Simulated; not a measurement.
# Stack of Ti2CCl2 MXene under Ti2CO2 MXene, upper layer turned by 180° in a perpendicular field, part 3 of 4

What dipole does a perpendicular field induce in the stack of Ti2CCl2 MXene under Ti2CO2 MXene, upper layer turned by 180°? A positive field points along +c.

Plane-wave DFT, PBEsol-D3(BJ), built-in PAW.

So far. Step 8 (Atoms held, field -0.25 V/Å): The dipole is -0.204 e·Å, -0.154 e·Å from its value without field.

**9. Response, atoms held**

This step: plane-wave DFT, PBEsol-D3(BJ), built-in PAW; response to a field along the normal, atoms held.

The dipoles give the slope, and the difference of two potentials shows where the field is screened.

This step gave:

```yaml
equivalent_conductor_thickness_p_eps_0ae: 13.79 Å
distance_between_the_outer_atoms: 12.54 Å
```

Table of dipole of the cell by applied field:

```
applied field (V/Å)  dipole of the cell (e·Å)
             -0.250                    -0.204
             -0.030                   -0.0684
              0.000                   -0.0499
              0.030                   -0.0314
              0.150                    0.0427
              0.250                     0.104
```

Local field over the applied field, running mean. From the potentials at -0.03 and 0.03 V/Å; running mean over 2.5 Å. Table of local field over applied field by z:

```
z (Å)  local field over applied field
    5                           0.998
    6                           0.982
    7                           0.858
    8                           0.531
    9                           0.219
   10                          0.0888
   11                          0.0615
   12                         0.00870
   13                         0.00115
   14                          9.3e-4
   15                         0.00183
   16                         0.00699
   17                          0.0119
   18                          0.0119
   19                          0.0161
   20                          0.0379
   21                           0.154
   22                           0.455
   23                           0.793
   24                           0.971
   25                           0.998
   26                           1.000
```

Electrons, planar mean, per unit field. The induced electron density by z:

z (Å), induced electron density (e/Å³ per V/Å) and a bar from the least value:
```
        5    0.00001 ##############
        6    0.00007 ###############
        7    0.00073 #################
        8    0.00372 ##############################
        9    0.00114 ###################
       10   -0.00103 ##########
       11    0.00038 ################
       12    0.00004 ###############
       13    0.00007 ###############
       14    0.00003 ###############
       15   -0.00004 ##############
       16   -0.00001 ##############
       17   -0.00008 ##############
       18   -0.00008 ##############
       19   -0.00002 ##############
       20   -0.00045 #############
       21   -0.00049 ############
       22   -0.00345 
       23   -0.00124 #########
       24   -0.00012 ##############
       25   -0.00001 ##############
       26    0.00000 ##############
```

By hand: between -0.03 and 0.03 V/Å the dipole changes by 0.03705 e·Å, a slope of 0.6175 e·Å²/V. A perfect conductor of thickness t has p = ε₀AEt, so t = 180.95 × 0.6175 / 8.102 = 13.79 Å (e/ε₀ = 180.95 V·Å, A in Å²).

The induced dipole is that of a conductor 13.79 Å thick.

**10. Field on, atoms free, field 0.1 V/Å**

This step: plane-wave DFT, PBEsol-D3(BJ), built-in PAW.

Now the atoms may follow the field. A weak field makes forces of meV/Å to tens of meV/Å, so the force tolerance is set well below the usual one.

Input file input.yaml:

```yaml
crystal:
  lattice:
    - [3.058748885, 0.0, 0.0]
    - [-1.5293744425, 2.6489542382, 0.0]
    - [0.0, 0.0, 30.5414238138]
  atoms:
    - { symbol: Cl, position: [0.3333333333, 0.6666666667, 0.2946817429] }
    - { symbol: Ti, position: [0.6666666667, 0.3333333333, 0.3499435454] }
    - { symbol: C, position: [0.0, 0.0, 0.3864643763] }
    - { symbol: Ti, position: [0.3333333333, 0.6666666667, 0.4231987161] }
    - { symbol: Cl, position: [0.6666666667, 0.3333333333, 0.4776530833] }
    - { symbol: O, position: [0.0, 0.0, 0.563868929] }
    - { symbol: Ti, position: [0.6666666667, 0.3333333333, 0.5929528332] }
    - { symbol: C, position: [0.3333333333, 0.6666666667, 0.6346005101] }
    - { symbol: Ti, position: [0.0, 0.0, 0.6767004521] }
    - { symbol: O, position: [0.6666666667, 0.3333333333, 0.7053182571] }
kpoints:
  mp_grid: { grid: [12, 12, 1] }
hamiltonian:
  xc: pbesol
  dispersion: d3bj
scf:
  occupations: { method: fermi_dirac, width: 0.05 }
  convergence: { dr2_threshold: 1.0e-10 }
efield:
  axis: 3
  dipole_correction: true
  ramp_position: 0.97
  ramp_width: 0.06
  amplitude: 0.1
relax:
  f_tol: 0.001
  max_steps: 60
output:
  write_potential: true
  write_density: true
  volumetric_format: npy
```

On the command line:

```console
$ dft run input.yaml --threads 4 --pin off --max-ram 6144MiB --backend cpu --events-out ev --progress --plain --runs-dir out
```

Numbers of over 12 decimals in the logs are rounded to 6 here.

The program printed:

```text
[...]
Crystal: 10 atoms, lattice volume = 247.461 Å³
Basis set: ecut = 420 eV, 4771 PW (Γ), exchange–correlation on 48×48×432 points (8 copies of the dense FFT grid, shifted against one another)
Bands: 51, of which v1, the nominal top of the filled ones, is band 41 counted from 1 (40 counted from 0)
Symmetry: 6 space group operations
[...]
k-points: 19 of 144 (time reversal used)
[...]
SCF iter   1: F=—  HF=-13659.683565 eV  |F-HF|=—  |Δ(HF+E_count)|=         —  Δρ=1.16e-1  dr2=5.57e1  ethr=3.10e-3  p=0.065 e·Å  D=4.78e-2 V/Å  ΔV_dip=-1.46 eV  dr2_dipole=6.50e-2  V_vac-E_F(+/−)=8.81/7.47 eV  ⟨swp⟩=6.9  Hψ=4343  notcnv=0  defer=2
[...]
SCF iter  18: F=-13647.411517 eV  HF=-13647.411517 eV  |F-HF|=8.29e-10  |Δ(HF+E_count)|=   9.79e-9  Δρ=1.36e-7  dr2=3.38e-11  ethr=1.00e-12  p=0.010 e·Å  D=7.66e-3 V/Å  ΔV_dip=-0.23 eV  dr2_dipole=4.30e-14  V_vac-E_F(+/−)=6.11/3.55 eV  ⟨swp⟩=9.1  Hψ=5666  notcnv=0
SCF 1 converged in 18 iterations: F = -13647.411517 eV  dr2 = 3.38e-11
[...]
relax step   1: F+E_penalty+E_count = -13647.41151683 eV  Δ(F+E_penalty+E_count) = +0.000e0 eV  max|allowed force component| = 4.822e-2 eV/Å  Δτ_max = 0.0000 Å  (18 SCF iters, accepted)
[...]
SCF iter   9: F=-13647.411581 eV  HF=-13647.411581 eV  |F-HF|=3.73e-10  |Δ(HF+E_count)|=   8.57e-9  Δρ=6.45e-8  dr2=1.14e-11  ethr=1.00e-12  p=0.012 e·Å  D=8.41e-3 V/Å  ΔV_dip=-0.26 eV  dr2_dipole=7.33e-13  V_vac-E_F(+/−)=6.10/3.56 eV  ⟨swp⟩=8.2  Hψ=5390  notcnv=0
SCF 2 converged in 9 iterations: F = -13647.411581 eV  dr2 = 1.14e-11
relax step   2: F+E_penalty+E_count = -13647.41158119 eV  Δ(F+E_penalty+E_count) = -6.436e-5 eV  max|allowed force component| = 1.307e-2 eV/Å  Δτ_max = 0.0018 Å  (9 SCF iters, accepted)
SCF iter   1: F=—  HF=-13647.411420 eV  |F-HF|=—  |Δ(HF+E_count)|=         —  Δρ=1.46e-4  dr2=2.05e-4  ethr=6.75e-6  p=0.012 e·Å  D=8.41e-3 V/Å  ΔV_dip=-0.26 eV  dr2_dipole=1.01e-5  V_vac-E_F(+/−)=6.10/3.56 eV  ⟨swp⟩=1.7  Hψ=1325  notcnv=0  defer=25
[...]
SCF iter   9: F=-13647.411586 eV  HF=-13647.411586 eV  |F-HF|=2.35e-10  |Δ(HF+E_count)|=   1.53e-9  Δρ=7.34e-8  dr2=9.10e-12  ethr=1.00e-12  p=0.012 e·Å  D=8.70e-3 V/Å  ΔV_dip=-0.27 eV  dr2_dipole=3.52e-14  V_vac-E_F(+/−)=6.09/3.56 eV  ⟨swp⟩=7.9  Hψ=5358  notcnv=0
SCF 3 converged in 9 iterations: F = -13647.411586 eV  dr2 = 9.10e-12
relax step   3: F+E_penalty+E_count = -13647.41158597 eV  Δ(F+E_penalty+E_count) = -4.782e-6 eV  max|allowed force component| = 2.471e-3 eV/Å  Δτ_max = 0.0019 Å  (9 SCF iters, accepted)
SCF iter   1: F=—  HF=-13647.411408 eV  |F-HF|=—  |Δ(HF+E_count)|=         —  Δρ=7.07e-5  dr2=3.94e-5  ethr=5.65e-7  p=0.012 e·Å  D=8.70e-3 V/Å  ΔV_dip=-0.27 eV  dr2_dipole=7.42e-7  V_vac-E_F(+/−)=6.09/3.56 eV  ⟨swp⟩=2.1  Hψ=1600  notcnv=0  defer=25
[...]
SCF iter   8: F=-13647.411587 eV  HF=-13647.411587 eV  |F-HF|=1.87e-10  |Δ(HF+E_count)|=   1.03e-9  Δρ=1.15e-7  dr2=3.21e-11  ethr=1.00e-12  p=0.012 e·Å  D=8.68e-3 V/Å  ΔV_dip=-0.27 eV  dr2_dipole=2.59e-12  V_vac-E_F(+/−)=6.09/3.56 eV  ⟨swp⟩=8.8  Hψ=5809  notcnv=0
SCF 4 converged in 8 iterations: F = -13647.411587 eV  dr2 = 3.21e-11
relax step   4: F+E_penalty+E_count = -13647.41158706 eV  Δ(F+E_penalty+E_count) = -1.096e-6 eV  max|allowed force component| = 8.095e-4 eV/Å  Δτ_max = 0.0008 Å  (8 SCF iters, accepted)
[...]
the band table was solved once a step of the walk had ended and its energy, with any forces and stress, was formed, with the checks that follow a solve (5216 applications of the Hamiltonian). They found nothing against the state; the energy, forces and stress were not computed again (output.eigenvalues in the input reference)
[...]
SCF converged after 8 iterations
Free energy (F): -13647.411587 eV
[...]
Internal energy: -13647.387582 eV  (E = F + TS)
E sigma→0 (E₀):  -13647.399585 eV
Entropy (-TS):   -0.024005 eV (-2.400 meV/atom)
Fermi energy:    3.536976 eV
Dipole field:    D = 0.008682 V/Å  (p = 0.011873 e·Å, saw-weighted, corrected)
Work function:   not extracted (applied field tilts the vacuum); planar V_es + V_field profile in the machine report
[...]
--- Forces (eV/Å), atoms counted from 1 ---
  atom   1  Cl     0.00000000    -0.00000000    -0.00014471
  atom   2  Ti    -0.00000000     0.00000000    -0.00027888
  atom   3  C      0.00000000    -0.00000000     0.00009428
  atom   4  Ti     0.00000000    -0.00000000     0.00017385
  atom   5  Cl    -0.00000000     0.00000000    -0.00000913
  atom   6  O     -0.00000000     0.00000000    -0.00058285
  atom   7  Ti    -0.00000000     0.00000000    -0.00066380
  atom   8  C      0.00000000    -0.00000000     0.00080976
  atom   9  Ti     0.00000000    -0.00000000     0.00060524
  atom  10  O      0.00000000    -0.00000000    -0.00000093
  max |Σ_I F_I| component: 2.84e-6 eV/Å
--- Band table (eV; the first three rows and the last of 19) ---
  k-point 0: bands = [... 37 lower, 2.2539, 3.1412, 3.1412, 3.5104, 3.5104, 3.5401, 3.7730, 3.7730, ... 6 higher]
  k-point 1: bands = [... 37 lower, 2.3097, 2.4409, 2.6636, 3.3557, 3.6776, 3.7088, 4.0097, 4.2499, ... 6 higher]
  k-point 2: bands = [... 37 lower, 1.2837, 2.0885, 2.3377, 2.9009, 3.8778, 4.0201, 4.0509, 4.5483, ... 6 higher]
  k-point 18: bands = [... 37 lower, 0.2881, 0.4488, 0.5451, 4.0037, 4.3089, 4.5455, 4.6354, 4.7212, ... 6 higher]
--- Relaxed structure (4 steps of the walk, 4 accepted, 0 SCFs on fresh bases) ---
  F+E_penalty+E_count = -13647.41158706 eV   max|allowed force component| = 8.095e-4 eV/Å
  atoms:
    - { symbol: Cl, position: [0.333333, 0.666667, 0.294645] }
    - { symbol: Ti, position: [0.666667, 0.333333, 0.349956] }
    - { symbol: C, position: [-1.7771222433196925e-17, -2.2204460492583916e-17, 0.386457] }
    - { symbol: Ti, position: [0.333333, 0.666667, 0.423192] }
    - { symbol: Cl, position: [0.666667, 0.333333, 0.477648] }
    - { symbol: O, position: [-1.773600654143449e-17, -2.2204460492583916e-17, 0.563894] }
    - { symbol: Ti, position: [0.666667, 0.333333, 0.592968] }
    - { symbol: C, position: [0.333333, 0.666667, 0.634604] }
    - { symbol: Ti, position: [-1.7714796843588238e-17, -2.2204460492583916e-17, 0.676744] }
    - { symbol: O, position: [0.666667, 0.333333, 0.705274] }
```

Run time: 31 s. Hardware: 4 threads of Arm Neoverse V2, shared host; peak memory 0.67 GiB; 2 min of CPU time.

No atom moved by 0.005 Å in the relaxation.

Numbers from this step:

```
energy at zero smearing : -13647.3996 eV
dipole along the normal : 0.01187 e·Å
```

The relaxation took 4 steps and lowered the energy by 7.0e-5 eV; the largest force on the free atoms ends at 8.1e-4 eV/Å.

The dipole is 0.0119 e·Å, 0.0618 e·Å from its value without field.

**11. Field on, atoms free, field -0.1 V/Å**

The opposite sign, again from the field-free geometry; the difference of the two cancels what relaxes without a field.

input.yaml, as its differences from that of step 10:

```diff
@@ -29,3 +29,3 @@
   ramp_width: 0.06
-  amplitude: 0.1
+  amplitude: -0.1
 relax:
```

The program printed:

```text
[...]
Crystal: 10 atoms, lattice volume = 247.461 Å³
Basis set: ecut = 420 eV, 4771 PW (Γ), exchange–correlation on 48×48×432 points (8 copies of the dense FFT grid, shifted against one another)
Bands: 51, of which v1, the nominal top of the filled ones, is band 41 counted from 1 (40 counted from 0)
Symmetry: 6 space group operations
[...]
- { symbol: Ti, position: [0.333333, 0.666667, 0.423181] }
    - { symbol: Cl, position: [0.666667, 0.333333, 0.477634] }
    - { symbol: O, position: [-1.7764125169950456e-17, -2.2204460492583916e-17, 0.563868] }
    - { symbol: Ti, position: [0.666667, 0.333333, 0.592963] }
    - { symbol: C, position: [0.333333, 0.666667, 0.634623] }
[...]
- { symbol: O, position: [0.666667, 0.333333, 0.705390] }
[key lines of the parts left out:]
SCF converged after 7 iterations
Free energy (F): -13647.421858 eV
Fermi energy:    3.539234 eV
Dipole field:    D = -0.083803 V/Å  (p = -0.114606 e·Å, saw-weighted, corrected)
```

It took 35 s on 4 threads; peak memory 0.68 GiB; 2.3 min of CPU time.

No atom moved by 0.005 Å in the relaxation.

This step gave:

```yaml
energy_at_zero_smearing: -13647.4096 eV
dipole_along_the_normal: -0.1146 e·Å
```

The relaxation took 5 steps and lowered the energy by 6.8e-5 eV; the largest force on the free atoms ends at 1.1e-4 eV/Å.

The dipole is -0.115 e·Å, -0.0647 e·Å from its value without field.

**12. Response, atoms relaxed**

This step: plane-wave DFT, PBEsol-D3(BJ), built-in PAW; response to a field along the normal, atoms relaxed.

The same analysis on the two relaxed runs holds the ionic part too; their mesh is coarser, so small differences from the held value can come from that.

This step gave:

| Quantity | Value |
| --- | --- |
| equivalent conductor thickness p/(ε₀AE) | 14.12 Å |

Dipole of the cell against applied field:

```
applied field (V/Å)  dipole of the cell (e·Å)
            -0.1000                    -0.115
             0.1000                    0.0119
```

Local field over the applied field, running mean. From the potentials at -0.1 and 0.1 V/Å; running mean over 2.5 Å. The local field over applied field by z:

z (Å), local field over applied field and a bar from the least value:
```
        5      0.998 ##############################
        6      0.981 ##############################
        7      0.819 #########################
        8      0.571 ###################
        9      0.255 ##########
       10      0.052 #####
       11     -0.036 ##
       12      0.007 ####
       13      0.028 ####
       14     -0.022 ###
       15     -0.007 ###
       16      0.003 ###
       17      0.005 ####
       18     -0.014 ###
       19      0.070 #####
       20     -0.127 
       21      0.059 #####
       22      0.429 ###############
       23      0.733 #######################
       24      0.966 #############################
       25      0.997 ##############################
       26      1.000 ##############################
```

The induced electron density oscillates, so the rows of the table below give means over windows of 1 Å about each position, cut where the curve ends. Its maxima inside the range that stand out by 2 % of the span (Å: e/Å³ per V/Å): 8.3: 0.00878, 11.0: 0.0164, 13.3: 0.00338, 15.3: 0.00181, 17.5: 0.0038, 18.5: 0.00285, 21.1: 0.0416. Its minima: 10.2: -0.0186, 12.6: -0.00247, 14.0: -0.00140, 16.8: -0.00565, 18.1: 0.0012, 20.2: -0.0206, 21.9: -0.0269.

Electrons, planar mean, per unit field. Table of induced electron density by z; means over each step:

z (Å), induced electron density (e/Å³ per V/Å) and a bar from the least value:
```
        5     0.0000 ############
        6     0.0001 ############
        7     0.0010 #############
        8     0.0060 #################
        9     0.0008 #############
       10    -0.0126 ##
       11     0.0078 ##################
       12     0.0007 ############
       13     0.0008 ############
       14    -0.0003 ############
       15     0.0010 #############
       16    -0.0002 ############
       17    -0.0022 ##########
       18     0.0022 ##############
       19     0.0008 #############
       20    -0.0113 ###
       21     0.0227 ##############################
       22    -0.0148 
       23    -0.0022 ##########
       24    -0.0002 ############
       25     0.0000 ############
       26     0.0000 ############
```

The induced dipole is that of a conductor 14.12 Å thick.

(Part 3 of 4 ends here.)

[Logs are printed without paths, hosts, clocks, repeated set-up lines and the standing remarks that a program may print on its own settings, such as how far it seeks lower states.]

[Hosts, paths, dates, database ids (printed as entryN), source tags and the programs' standing remarks are cut or masked in the printed files.]

[Maps of the electrostatic potential energy from the program leave out the sawtooth potential of an applied field or a dipole correction, so their vacuum need not be flat; planar profiles and work functions include it.]
